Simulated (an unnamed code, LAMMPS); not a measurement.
# Glassy 57SiO2-43MgO (mol %) (59 atoms) in motion, part 2 of 2

Wanted: a short trajectory of glassy 57SiO2-43MgO (mol %) (59 atoms) with its pair distributions.

unnamed code; Kohn-Sham DFT, PBE, PAW (set soft_2), plane waves.

The cell: 13 Si, 10 Mg and 36 O. The quench rate of 5 K/ps is orders of magnitude faster than experiment. The network of bonds at the start is that of the classical potential that made the cell. Only the Γ point is sampled, in a cell whose shortest periodic width is 9 Å.

So far, density (g/cm³): step 4 (local order late in the run) 2.62.

### 5. Single point at the last frame (continued)

Valence density in the ac plane at fractional y = 0.659, with atoms of Si and Mg and O within 0.2 Å of it. It is the smooth field of the valence electrons, not physical close to the nuclei.

Ten steps, logarithmic in the rise over the least value, from '_' (0 e/Å³) to '@' (20 e/Å³), each cell a mean:
```
......______________..--**##**--..__________::++==
--__________________..==**##**==..________..##@@%%
==__________________..::++**++--..________..##@@@@
::..__________________..::--::::....________--**++
::::..____________________......::::::..______....
::::::..____________________..::--====::..______..
::--::..____________________..--++****--..______..
::::....____________________..--++**++--..______..
::::..____________________....::======::________..
####==..______________..::::::::::::::..________--
@@@@**..____________..--++==--::..........____..++
%%%%++..__________..--++##**==::............__..==
----..........____..--++##**==::............__....
......::--==--::....::--++==--..______............
::....::==**++::..__....::::..____________..::----
::....::==++==::..________________________..------
::....::------..__________________....__....::----
........::....__________........::::::........::::
..::::....__________..........::==++==--..____....
--==--::..________....::....::--++****--..______..
++****==::________........__..--==++++--..____..::
**####==::__________..........::------..______..--
++****==..____________..::::::........________..::
------::..____________::====--::..____________....
```
Columns run along a (9.1 Å), rows up along c (9.1 Å). Atoms in or near the plane, at fractional coordinates: Si at (0.53, 0.13), Mg at (0.03, 0.54), Mg at (0.94, 0.90), O at (0.53, 0.94), O at (0.06, 0.09), O at (0.50, 0.49).

Mean Löwdin charges: Mg +1.63, O -0.95, Si +1.68 e (they miss 1.1 % of the electrons, so they add up to more than the cell's charge).

The surroundings of O27, which has 4 bonded neighbours where the commonest count for O is 3, nearest first, numbered as they follow in the input and with coordinates relative to it.

```
atom      x      y      z  distance (Å)  bonds  Löwdin charge (e)     Fx     Fy  Fz (eV/Å)
 O27   0.00   0.00   0.00          0.00      4              -1.09  -0.23  -0.19       0.29
 Si4   1.38  -0.16  -0.89          1.65      4               1.62  -1.12   0.36      -0.69
Mg15  -1.79  -0.73  -0.70          2.05      4               1.64  -0.48  -0.35      -0.20
Mg17  -0.77   1.84  -0.51          2.06      5               1.62   0.57   1.04       0.03
Mg16   0.83   0.75   1.84          2.15      5               1.64  -0.33   0.34      -0.86
 O51   2.46   0.26   0.24          2.49      4              -1.05   1.22  -0.11       0.63
 O32   1.08   0.73  -2.26          2.61      3              -1.08   0.40   0.59      -0.25
 O54  -1.35   1.83   1.34          2.64      3              -1.05  -1.13  -0.02       0.81
```

The column of bonds counts only the pairs O-Si within 2.12 Å, O-Mg within 2.58 Å; other neighbours, such as metal atoms beside each other in a compound, aren't counted, and periodic images can show an atom twice.

### 6. Another setting: scf.occupations.method = "cold" and scf.occupations.width = 0.3

Changed here: scf.occupations.method = "cold" and scf.occupations.width = 0.3.

The input, input.yaml:

```yaml
crystal:
  lattice:
    - [9.08761, 0.0, 0.0]
    - [0.0, 9.08761, 0.0]
    - [0.0, 0.0, 9.08761]
  atoms:
    [... the 59 atom lines of step 5 ...]
kpoints:
  mp_grid: { grid: [1, 1, 1] }
hamiltonian:
  xc: pbe
scf:
  occupations: { method: cold, width: 0.3 }
output:
  forces: true
  stress: true
  populations: intrinsic
  dos:
    method: { smearing: { sigma: 0.08 } }
    de: 0.1
    projected: { site_lists: { Mg: [Mg], O: [O], Si: [Si] } }
  eigenvalues: true
```

Run with:

```sh
> dft run input.yaml --threads 4 --pin off --max-ram 8192MiB --backend cpu --events-out ev --progress --plain --runs-dir out
```

Elapsed: 5.3 s, on 4 threads of Arm Neoverse V2, shared host; peak memory 0.85 GiB.

Forces differ from those of the single point at the last frame by 0.002 meV/Å r.m.s., 2.0e-4 % of their size.

### 7. Results

| Item | Value |
| --- | --- |
| mean temperature, second half | 423.3 K |
| temperature swing, second half | 34.73 K |
| slope of the conserved energy against time, by least squares | -0.1906 meV/atom/ps |
| free energy per atom | -813.5258 eV/atom |
| pressure | 1.431 GPa |
| r.m.s. force component | 0.9203 eV/Å |
| gap (highest filled to lowest empty level) | 3.918 eV |
| wall time of the 3 DFT runs | 6.5 min |

**Reading.** Over the second half of 200 fs the temperature averages 423 K with swings of 35 K r.m.s. The conserved energy stays within 0.10 meV/atom, peak to peak. The count of bonds goes from 97 in the first frame to 98 in the last, by one set of cutoffs: 1 pairs passed out of them and 2 came within. The run spans 0.20 ps, too short for its means to be equilibrium values. With the cutoffs above, 60 % of Mg atoms have 5, 56 % of O atoms have 3 and all Si atoms have 4 bonded neighbours. 44 % of the oxygens bridge two formers (Si) and 56 % are non-bridging. The highest filled and lowest empty levels differ by 3.92 eV (at Γ alone); a semilocal functional tends to put such gaps too low. In a disordered cell it changes from sample to sample, and tail or defect levels can set it.

What to keep in mind: The network of bonds at the start is that of the classical potential that made the cell; in DFT 1 of its 97 bonded pairs passed out of the cutoffs and 2 came within them. The stress is far from hydrostatic: its diagonal is -2.4, 5.1, 1.6 GPa, compression counted positive. The pressure of a single frame lacks the kinetic term, about 0.46 GPa here.

[Logs are printed without paths, hosts, clocks, repeated set-up lines and the standing remarks that a program may print on its own settings, such as how far it seeks lower states.]

[Hosts, paths, dates, database ids (printed as entryN), source tags and the programs' standing remarks are cut or masked in the printed files.]
